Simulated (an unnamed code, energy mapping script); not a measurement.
# EuAl2Ga2: J from the energies of magnetic orders, part 2 of 3

Wanted: the magnetic order of EuAl2Ga2, its couplings and an estimate of its ordering temperature, by PBEsol+U (1.98 eV).

PBEsol with U = 1.98 eV on Eu f, ortho-atomic projectors; plane waves, U on orthogonalised atomic orbitals unless named otherwise, collinear spin, no spin–orbit coupling.

So far. Step 4 (Parallel start in cell A (10 atoms)): The run ends ferromagnetic.

## (5) Order 2: compensated +−, cell A of 10 atoms

This order reverses 2 of the 4 neighbours at 4.27 Å, 4 of the 4 neighbours at 6.04 Å and 4 of the 8 neighbours at 6.26 Å, counted for an average magnetic atom.

Input file input.yaml:

```yaml
crystal:
  lattice:
    - [4.272304148, 0.0, 0.0]
    - [-2.136152074, 2.136152074, 5.480605518]
    - [0.0, -8.544608296, 0.0]
  atoms:
    - { symbol: Eu, position: [0.0, 0.0, 0.5], spin: 7.0 }
    - { symbol: Eu, position: [0.0, 0.0, 0.0], spin: -7.0 }
    - { symbol: Al, position: [0.25, 0.5, 0.375] }
    - { symbol: Al, position: [0.25, 0.5, 0.875] }
    - { symbol: Al, position: [0.75, 0.5, 0.625] }
    - { symbol: Al, position: [0.75, 0.5, 0.125] }
    - { symbol: Ga, position: [0.61412168, 0.22824336, 0.80706084] }
    - { symbol: Ga, position: [0.61412168, 0.22824336, 0.30706084] }
    - { symbol: Ga, position: [0.38587832, 0.77175664, 0.69293916] }
    - { symbol: Ga, position: [0.38587832, 0.77175664, 0.19293916] }
magnetization:
  spin_polarized: true
kpoints:
  mp_grid: { grid: [7, 7, 4] }
hamiltonian:
  xc: pbesol
  hubbard:
    sites:
      - { species: Eu, l: f, u_eff: 1.98 }
      - { site: 0, l: f, u_eff: 1.98, starting_ns: [{ spin: up, occupation_matrix: eu1_major }, { spin: down, occupation_matrix: eu1_minor }] }
      - { site: 1, l: f, u_eff: 1.98, starting_ns: [{ spin: up, occupation_matrix: eu1_minor }, { spin: down, occupation_matrix: eu1_major }] }
    projectors: ortho-atomic
    occupation_matrices:
      eu1_major:
        matrix:
          - [0.982, 0.0, 0.0, 0.0, 0.0, 0.0, 0.0]
          - [0.0, 0.982, 0.0, 0.0, 0.0, 0.0, 0.0]
          - [0.0, 0.0, 0.982, 0.0, 0.0, 0.0, 0.0]
          - [0.0, 0.0, 0.0, 0.98, 0.0, 0.0, 0.0]
          - [0.0, 0.0, 0.0, 0.0, 0.952, 0.0, 0.0]
          - [0.0, 0.0, 0.0, 0.0, 0.0, 0.979, 0.0]
          - [0.0, 0.0, 0.0, 0.0, 0.0, 0.0, 0.979]
      eu1_minor:
        matrix:
          - [0.002, 0.0, 0.0, 0.0, 0.0, 0.0, 0.0]
          - [0.0, 0.002, 0.0, 0.0, 0.0, 0.001, 0.0]
          - [0.0, 0.0, 0.002, 0.0, 0.0, 0.0, -0.001]
          - [0.0, 0.0, 0.0, 0.002, 0.0, 0.0, 0.0]
          - [0.0, 0.0, 0.0, 0.0, 0.004, 0.0, 0.0]
          - [0.0, 0.001, 0.0, 0.0, 0.0, 0.002, 0.0]
          - [0.0, 0.0, -0.001, 0.0, 0.0, 0.0, 0.002]
scf:
  occupations: { method: fermi_dirac, width: 0.1 }
output:
  eigenvalues: true
  write_density: true
  write_potential: true
  elf: true
  volumetric_format: npy
```

The run is started by

```
$ dft run input.yaml --threads 4 --pin off --max-ram 8192MiB --backend cpu --events-out ev --progress --plain --runs-dir out
```

Numbers of over 12 decimals in the logs are rounded to 6 here.

What it wrote:

```text
[...]
Crystal: 10 atoms, lattice volume = 200.070 Å³
Basis set: ecut = 420 eV, 3925 PW (Γ)
Bands: 68, of which v1, the nominal top of the filled ones, is band 49 counted from 1 (48 counted from 0)
Symmetry: 4 space group operations
[...]
k-points: 60 of 196
[...]
Starting moments: Σ|m| = 14 μB on 2 of 10 sites
Starting magnetic order: antiferromagnet; a translation exchanges its spin sublattices: spin-degenerate at every k-point
[...]
SCF iter   1: F=—  HF=-34400.590352 eV  |F-HF|=—  |Δ(HF+E_count)|=         —  Δρ=1.80e-1 (↑1.80e-1 ↓1.80e-1)  dr2=5.96e0  dr2_m=5.79e1  M=0.000 μB ∫|m|=15.029 μB  β_m=1.00  ethr=3.10e-3  ⟨swp⟩=6.6  Hψ=18887  notcnv=0  defer=5
[...]
SCF iter  17: F=-34404.069007 eV  HF=-34404.069008 eV  |F-HF|=2.19e-8  |Δ(HF+E_count)|=   8.56e-8  Δρ=3.26e-6 (↑3.26e-6 ↓3.26e-6)  dr2=2.73e-8  dr2_m=9.28e-9  M=0.000 μB ∫|m|=14.217 μB  ethr=1.02e-10  ⟨swp⟩=14.6  Hψ=21164  notcnv=0
SCF 1 converged in 17 iterations: F = -34404.069007 eV  dr2 = 2.73e-8
[...]
SCF converged after 17 iterations
Magnetization: 0.0000 μB (49.0000 up, 49.0000 down)
Absolute magnetization: 14.2200 μB (∫|ρ↑−ρ↓|, with the PAW one-centre terms)
[...]
Per-site moments (μB) at R_I (Å): [(6.827474, 1.348760), (-6.827474, 1.348760), (-0.000354849, 1.074199), (0.000354849, 1.074199), (-0.000354849, 1.074199), (0.000354849, 1.074199), (0.000205669, 1.032002), (-0.000205669, 1.032002), (-0.000205669, 1.032002), (0.000205669, 1.032002)]
Free energy (F): -34404.069007 eV
[...]
Internal energy: -34403.948438 eV  (E = F + TS)
E sigma→0 (E₀):  -34404.008723 eV
Entropy (-TS):   -0.120569 eV (-12.057 meV/atom)
Fermi energy:    10.219896 eV
[...]
--- Specified on-site occupations, and those of the state reported ---
  electrons in the specified blocks: 13.7040 specified, 13.7103 found
[...]
--- Band table (eV; the first three rows and the last of 120) ---
  k-point 0 ↑: bands = [... 45 lower, 9.6839, 9.8357, 9.9406, 10.0198, 10.1209, 10.6782, 10.7075, 10.8153, ... 15 higher]
  k-point 1 ↑: bands = [... 45 lower, 9.4487, 9.4826, 9.8980, 10.1635, 10.3837, 10.4433, 11.0722, 11.2659, ... 15 higher]
  k-point 2 ↑: bands = [... 45 lower, 9.4551, 9.5254, 9.7921, 10.1381, 10.1840, 10.3677, 11.5692, 11.9861, ... 15 higher]
  k-point 59 ↓: bands = [... 45 lower, 9.4396, 9.4500, 9.4530, 9.4812, 10.5966, 11.2275, 11.6125, 11.7596, ... 15 higher]
Occupation matrices written to <dir>
```

Elapsed: 31 s, on 4 threads of Arm Neoverse V1, shared host; peak memory 1.6 GiB.

Spin moment in the sphere by atom:

```
atom  spin moment in the sphere (μB)
 Eu1                            6.83
 Eu2                           -6.83
 Al3                            0.00
 Al4                            0.00
 Al5                            0.00
 Al6                            0.00
 Ga7                            0.00
 Ga8                            0.00
 Ga9                            0.00
Ga10                            0.00
```

The run ends antiferromagnetic, 5.54 meV a magnetic atom above the parallel order of its cell (energies taken at zero occupation width, not the printed F).

Spin density in the ac plane at fractional y = 0.500, with atoms of Al within 0.2 Å of it.

Ten even steps from '_' (-1.55 × 1e-3 e/Å³) to '@' (1.52 × 1e-3 e/Å³), each cell a mean:
```
++++********++++++++++++++++
++************++++++++++++++
****++++++++****++++++++++**
**++++++++++++**************
++==::::::--==**##%%%%%%####
==::______..--++##@@@@@@%%**
--::..____..::==**%%%%%%##**
--::::::::::----++++++++++==
------------------========--
==============----======----
================----------==
======----========------====
====--------================
==------------==============
----========----==========--
--============--------------
==++######**++--::......::::
++##@@@@@@%%**==::______..--
**##%%@@@@%%##++--..__..::--
**##########****++========++
******************++++++++**
**++++++++++++******++++****
++++++++++++++++************
++++++****++++++++********++
```
Columns run along a (4.3 Å), rows up along c (8.5 Å). Atoms in or near the plane, at fractional coordinates: Al at (0.25, 0.38), Al at (0.25, 0.88), Al at (0.75, 0.62), Al at (0.75, 0.12).

ELF in the ac plane at fractional y = 0.500, with atoms of Al within 0.2 Å of it. It is the smooth field of the valence electrons, not physical close to the nuclei.

Values, 24 rows by 14 columns, each cell a mean:
```
0.55 0.55 0.45 0.36 0.38 0.50 0.56 0.53 0.49 0.47 0.47 0.47 0.48 0.50
0.54 0.41 0.13 0.07 0.07 0.23 0.48 0.53 0.46 0.39 0.36 0.37 0.41 0.48
0.52 0.28 0.06 0.18 0.15 0.09 0.39 0.53 0.45 0.35 0.31 0.32 0.38 0.48
0.53 0.33 0.07 0.12 0.08 0.14 0.43 0.53 0.45 0.36 0.33 0.34 0.39 0.48
0.55 0.51 0.31 0.18 0.20 0.40 0.54 0.53 0.47 0.43 0.42 0.42 0.44 0.49
0.53 0.55 0.54 0.52 0.52 0.55 0.55 0.53 0.53 0.53 0.53 0.53 0.53 0.53
0.53 0.50 0.48 0.47 0.47 0.48 0.50 0.55 0.55 0.45 0.36 0.38 0.50 0.56
0.53 0.46 0.39 0.36 0.37 0.41 0.48 0.54 0.42 0.14 0.08 0.08 0.24 0.49
0.53 0.45 0.35 0.31 0.32 0.38 0.48 0.52 0.28 0.06 0.18 0.15 0.09 0.38
0.53 0.45 0.36 0.33 0.33 0.39 0.48 0.53 0.33 0.06 0.11 0.08 0.13 0.43
0.53 0.48 0.43 0.42 0.42 0.45 0.49 0.55 0.51 0.32 0.19 0.22 0.41 0.54
0.53 0.53 0.53 0.52 0.52 0.53 0.53 0.54 0.55 0.53 0.50 0.51 0.54 0.55
0.55 0.55 0.45 0.36 0.38 0.50 0.56 0.53 0.50 0.48 0.47 0.47 0.48 0.50
0.55 0.42 0.14 0.06 0.07 0.24 0.49 0.53 0.46 0.39 0.36 0.37 0.41 0.48
0.52 0.27 0.06 0.19 0.16 0.08 0.38 0.53 0.45 0.35 0.31 0.32 0.38 0.48
0.53 0.34 0.07 0.11 0.08 0.14 0.43 0.53 0.45 0.36 0.33 0.34 0.39 0.48
0.55 0.51 0.31 0.19 0.22 0.40 0.54 0.53 0.48 0.43 0.42 0.42 0.45 0.49
0.54 0.55 0.53 0.50 0.51 0.54 0.55 0.53 0.53 0.53 0.52 0.52 0.53 0.53
0.53 0.50 0.48 0.48 0.48 0.48 0.50 0.55 0.55 0.46 0.38 0.40 0.51 0.56
0.53 0.46 0.39 0.36 0.36 0.41 0.48 0.54 0.41 0.13 0.06 0.06 0.23 0.48
0.53 0.45 0.35 0.31 0.32 0.38 0.48 0.52 0.28 0.06 0.19 0.15 0.09 0.38
0.53 0.45 0.37 0.33 0.34 0.39 0.48 0.53 0.34 0.07 0.11 0.08 0.14 0.43
0.53 0.47 0.43 0.42 0.42 0.44 0.49 0.55 0.51 0.31 0.18 0.21 0.39 0.54
0.53 0.53 0.53 0.53 0.53 0.53 0.53 0.54 0.55 0.54 0.51 0.52 0.55 0.55
```
Columns run along a (4.3 Å), rows up along c (8.5 Å). Atoms in or near the plane, at fractional coordinates: Al at (0.25, 0.38), Al at (0.25, 0.88), Al at (0.75, 0.62), Al at (0.75, 0.12).

## (6) A changed input

The input is changed once more, to see how this run answers a poor choice.

input.yaml: that of step 5 with these lines changed.

```diff
@@ -49,7 +49,5 @@
   occupations: { method: fermi_dirac, width: 0.1 }
+  mixing: { algorithm: anderson, beta: 0.005, ndim: 1 }
+  max_iter: 50
 output:
   eigenvalues: true
-  write_density: true
-  write_potential: true
-  elf: true
-  volumetric_format: npy
```

What it wrote:

```text
Engine: dft, aarch64-unknown-linux-gnu
Pseudopotentials: kind: paw
Pseudopotential: Eu, paw, valence charge 17, recommended cutoff 420 eV (normal), Eu.paw
Pseudopotential: Al, paw, valence charge 3, recommended cutoff 420 eV (normal), Al.paw
Pseudopotential: Ga, paw, valence charge 13, recommended cutoff 420 eV (normal), Ga.paw
Functional definition: PBEsol
  exchange = pbesol_x
  correlation = pbesol_c
Crystal: 10 atoms, lattice volume = 200.070 Å³
Basis set: ecut = 420 eV, 3925 PW (Γ)
Bands: 68, of which v1, the nominal top of the filled ones, is band 49 counted from 1 (48 counted from 0)
Symmetry: 4 space group operations
Space group: C2/m (ITA 12), of the structure as read, at distance tolerance 5.8e-5 Å
Magnetic group: BNS 12.63 (UNI 70), of the structure as read, at distance tolerance 5.8e-5 Å
k-points: 60 of 196
Non-local potential: Eu, projectors of the file, l = 0: 3, l = 1: 2, l = 2: 2, l = 3: 3
Non-local potential: Al, projectors of the file, l = 0: 2, l = 1: 2, l = 2: 1
Non-local potential: Ga, projectors of the file, l = 0: 2, l = 1: 2, l = 2: 3, l = 3: 1
[...]
SCF iter  47: F=—  HF=-34379.166894 eV  |F-HF|=—  |Δ(HF+E_count)|=   8.11e-2  Δρ=2.26e-2 (↑2.26e-2 ↓2.26e-2)  dr2=2.43e0  dr2_m=3.13e-1  M=0.000 μB ∫|m|=14.507 μB  β_m=0.01  ethr=2.52e-3  ⟨swp⟩=1.0  Hψ=3922  notcnv=0  defer=122
SCF iter  48: F=—  HF=-34379.242914 eV  |F-HF|=—  |Δ(HF+E_count)|=   7.60e-2  Δρ=2.24e-2 (↑2.24e-2 ↓2.24e-2)  dr2=2.40e0  dr2_m=3.07e-1  M=0.000 μB ∫|m|=14.506 μB  β_m=0.01  ethr=2.48e-3  ⟨swp⟩=10.2  Hψ=24610  notcnv=0
SCF iter  49: F=—  HF=-34379.314195 eV  |F-HF|=—  |Δ(HF+E_count)|=   7.13e-2  Δρ=2.23e-2 (↑2.23e-2 ↓2.23e-2)  dr2=2.37e0  dr2_m=3.02e-1  M=0.000 μB ∫|m|=14.505 μB  β_m=0.01  ethr=2.45e-3  ⟨swp⟩=5.0  Hψ=21747  notcnv=0
SCF iter  50: F=—  HF=-34379.381217 eV  |F-HF|=—  |Δ(HF+E_count)|=   6.70e-2  Δρ=2.21e-2 (↑2.21e-2 ↓2.21e-2)  dr2=2.33e0  dr2_m=2.96e-1  M=0.000 μB ∫|m|=14.504 μB  β_m=0.01  ethr=2.41e-3  ⟨swp⟩=5.0  Hψ=21837  notcnv=0
Occupation matrices written to <dir>
Error: did not converge after 50 iterations: onsite_residual = 4.62e1 (threshold 1.00e-7), under the density mixer `anderson`; raise `scf.max_iter`, which need not help a stalled SCF, or adjust the mixing (`scf.mixing`) or, under a smearing, its width (`scf.occupations.width`, in either direction: another width is another result); this SCF holds its density and magnetisation to the symmetry operations that it keeps,  [...]
```

Elapsed: 50 s, on 4 threads; peak memory 1.6 GiB.

No converged result was reached; the numbers in the log don't describe the system.

The program's message: “Error: did not converge after 50 iterations: onsite_residual = 4.62e1 (threshold 1.00e-7), under the density mixer `anderson`; raise `scf.max_iter`, which need not help a stalled SCF, or adjust the mi …”

The fault put into the input: mixing far too weak (scf.mixing).

## (7) Order 3: parallel, cell B of 10 atoms

The parallel order again, as the reference for this cell.

This run holds the same structure in another cell (a 4.272 → 6.042 Å, b 6.258 → 6.042 Å, c 8.545 → 6.258 Å, α 110.0 → 90.0°, β 90.0 → 118.9°, γ 110.0 → 90.0°).

Input file input.yaml:

```yaml
crystal:
  lattice:
    - [-4.272304148, 4.272304148, 0.0]
    - [4.272304148, 4.272304148, 0.0]
    - [2.136152074, -2.136152074, -5.480605518]
  atoms:
    - { symbol: Eu, position: [0.0, 0.0, 0.0], spin: 7.0 }
    - { symbol: Eu, position: [0.5, 0.5, 0.0], spin: 7.0 }
    - { symbol: Al, position: [0.0, 0.25, 0.5] }
    - { symbol: Al, position: [0.5, 0.75, 0.5] }
    - { symbol: Al, position: [0.5, 0.25, 0.5] }
    - { symbol: Al, position: [0.0, 0.75, 0.5] }
    - { symbol: Ga, position: [0.38587832, 0.0, 0.77175664] }
    - { symbol: Ga, position: [0.88587832, 0.5, 0.77175664] }
    - { symbol: Ga, position: [0.61412168, 0.0, 0.22824336] }
    - { symbol: Ga, position: [0.11412168, 0.5, 0.22824336] }
magnetization:
  spin_polarized: true
kpoints:
  mp_grid: { grid: [5, 5, 5] }
hamiltonian:
  xc: pbesol
  hubbard:
    sites:
      - { species: Eu, l: f, u_eff: 1.98 }
      - { site: 0, l: f, u_eff: 1.98, starting_ns: [{ spin: up, occupation_matrix: eu1_major }, { spin: down, occupation_matrix: eu1_minor }] }
      - { site: 1, l: f, u_eff: 1.98, starting_ns: [{ spin: up, occupation_matrix: eu1_major }, { spin: down, occupation_matrix: eu1_minor }] }
    projectors: ortho-atomic
    occupation_matrices:
      eu1_major:
        matrix:
          - [0.982, 0.0, 0.0, 0.0, 0.0, 0.0, 0.0]
          - [0.0, 0.982, 0.0, 0.0, 0.0, 0.0, 0.0]
          - [0.0, 0.0, 0.982, 0.0, 0.0, 0.0, 0.0]
          - [0.0, 0.0, 0.0, 0.98, 0.0, 0.0, 0.0]
          - [0.0, 0.0, 0.0, 0.0, 0.952, 0.0, 0.0]
          - [0.0, 0.0, 0.0, 0.0, 0.0, 0.979, 0.0]
          - [0.0, 0.0, 0.0, 0.0, 0.0, 0.0, 0.979]
      eu1_minor:
        matrix:
          - [0.002, 0.0, 0.0, 0.0, 0.0, 0.0, 0.0]
          - [0.0, 0.002, 0.0, 0.0, 0.0, 0.001, 0.0]
          - [0.0, 0.0, 0.002, 0.0, 0.0, 0.0, -0.001]
          - [0.0, 0.0, 0.0, 0.002, 0.0, 0.0, 0.0]
          - [0.0, 0.0, 0.0, 0.0, 0.004, 0.0, 0.0]
          - [0.0, 0.001, 0.0, 0.0, 0.0, 0.002, 0.0]
          - [0.0, 0.0, -0.001, 0.0, 0.0, 0.0, 0.002]
scf:
  occupations: { method: fermi_dirac, width: 0.1 }
output:
  eigenvalues: true
```

What it wrote:

```text
[...]
Crystal: 10 atoms, lattice volume = 200.070 Å³
Basis set: ecut = 420 eV, 3937 PW (Γ)
Bands: 68, of which v1, the nominal top of the filled ones, is band 49 counted from 1 (48 counted from 0)
Symmetry: 16 space group operations
[...]
k-points: 27 of 125
[...]
Starting moments: Σ|m| = 14 μB on 2 of 10 sites
[...]
k-point 0 ↑: bands = [... 45 lower, 9.3760, 9.3990, 9.4011, 9.4154, 9.4348, 9.4396, 9.4429, 9.4666, ... 15 higher]
  k-point 1 ↑: bands = [... 45 lower, 9.3746, 9.3959, 9.4156, 9.4286, 9.4302, 9.4363, 9.4384, 9.4429, ... 15 higher]
  k-point 2 ↑: bands = [... 45 lower, 9.3707, 9.3741, 9.4104, 9.4364, 9.4384, 9.4429, 9.4576, 9.4761, ... 15 higher]
  k-point 26 ↓: bands = [... 45 lower, 12.0221, 12.0867, 12.3735, 12.7404, 12.9260, 12.9643, 13.8373, 14.0673, ... 15 higher]
Occupation matrices written to <dir>
[key lines of the parts left out:]
SCF converged after 18 iterations
Magnetization: 14.0791 μB (56.0395 up, 41.9605 down)
Free energy (F): -34404.047519 eV
Fermi energy:    10.244269 eV
```

Run time: 31 s. Hardware: 4 threads; peak memory 1.2 GiB; 1.9 min of CPU time.

The run ends ferromagnetic. For each magnetic atom its energy differs from the parallel run of the first cell by 20.77 meV, an error that one common reference would have brought in.

## (8) Compensated +− start in cell B (10 atoms)

This order reverses 4 of the 4 neighbours at 4.27 Å, 0 of the 4 neighbours at 6.04 Å and 4 of the 8 neighbours at 6.26 Å, counted for an average magnetic atom.

input.yaml: that of step 7 with these lines changed.

```diff
@@ -7,3 +7,3 @@
     - { symbol: Eu, position: [0.0, 0.0, 0.0], spin: 7.0 }
-    - { symbol: Eu, position: [0.5, 0.5, 0.0], spin: 7.0 }
+    - { symbol: Eu, position: [0.5, 0.5, 0.0], spin: -7.0 }
     - { symbol: Al, position: [0.0, 0.25, 0.5] }
@@ -26,3 +26,3 @@
       - { site: 0, l: f, u_eff: 1.98, starting_ns: [{ spin: up, occupation_matrix: eu1_major }, { spin: down, occupation_matrix: eu1_minor }] }
-      - { site: 1, l: f, u_eff: 1.98, starting_ns: [{ spin: up, occupation_matrix: eu1_major }, { spin: down, occupation_matrix: eu1_minor }] }
+      - { site: 1, l: f, u_eff: 1.98, starting_ns: [{ spin: up, occupation_matrix: eu1_minor }, { spin: down, occupation_matrix: eu1_major }] }
     projectors: ortho-atomic
```

What it wrote:

```text
[...]
Crystal: 10 atoms, lattice volume = 200.070 Å³
Basis set: ecut = 420 eV, 3937 PW (Γ)
Bands: 68, of which v1, the nominal top of the filled ones, is band 49 counted from 1 (48 counted from 0)
Symmetry: 8 space group operations
[...]
k-points: 27 of 125
[...]
Starting moments: Σ|m| = 14 μB on 2 of 10 sites
[...]
k-point 1 ↑: bands = [... 45 lower, 9.4112, 9.4451, 9.4570, 9.7752, 10.2597, 10.7659, 10.7768, 10.8875, ... 15 higher]
  k-point 2 ↑: bands = [... 45 lower, 9.4544, 9.4681, 9.4747, 9.6410, 10.1663, 10.8802, 10.8920, 12.0980, ... 15 higher]
  k-point 26 ↓: bands = [... 45 lower, 9.4244, 9.4279, 9.4791, 9.6403, 10.7519, 11.4690, 11.8629, 11.9443, ... 15 higher]
Occupation matrices written to <dir>
[key lines of the parts left out:]
SCF converged after 18 iterations
Magnetization: 0.0000 μB (49.0000 up, 49.0000 down)
Free energy (F): -34404.036371 eV
Fermi energy:    10.248038 eV
```

It took 27 s on 4 threads; peak memory 1.1 GiB.

The run ends antiferromagnetic, 6.14 meV a magnetic atom above the parallel order of its cell (energies taken at zero occupation width, not the printed F).

[end of part 2 of 3]

[Logs and program files are shortened in this print: banners, set-up blocks, solver, clock and traceback lines can be left out without a mark of their own.]

[Logs are printed without paths, hosts, clocks, repeated set-up lines and the standing remarks that a program may print on its own settings, such as how far it seeks lower states.]

[Hosts, paths, dates, database ids (printed as entryN), source tags and the programs' standing remarks are cut or masked in the printed files.]

[Where a cell is said to come from a database of computed structures, the database is the Materials Project.]
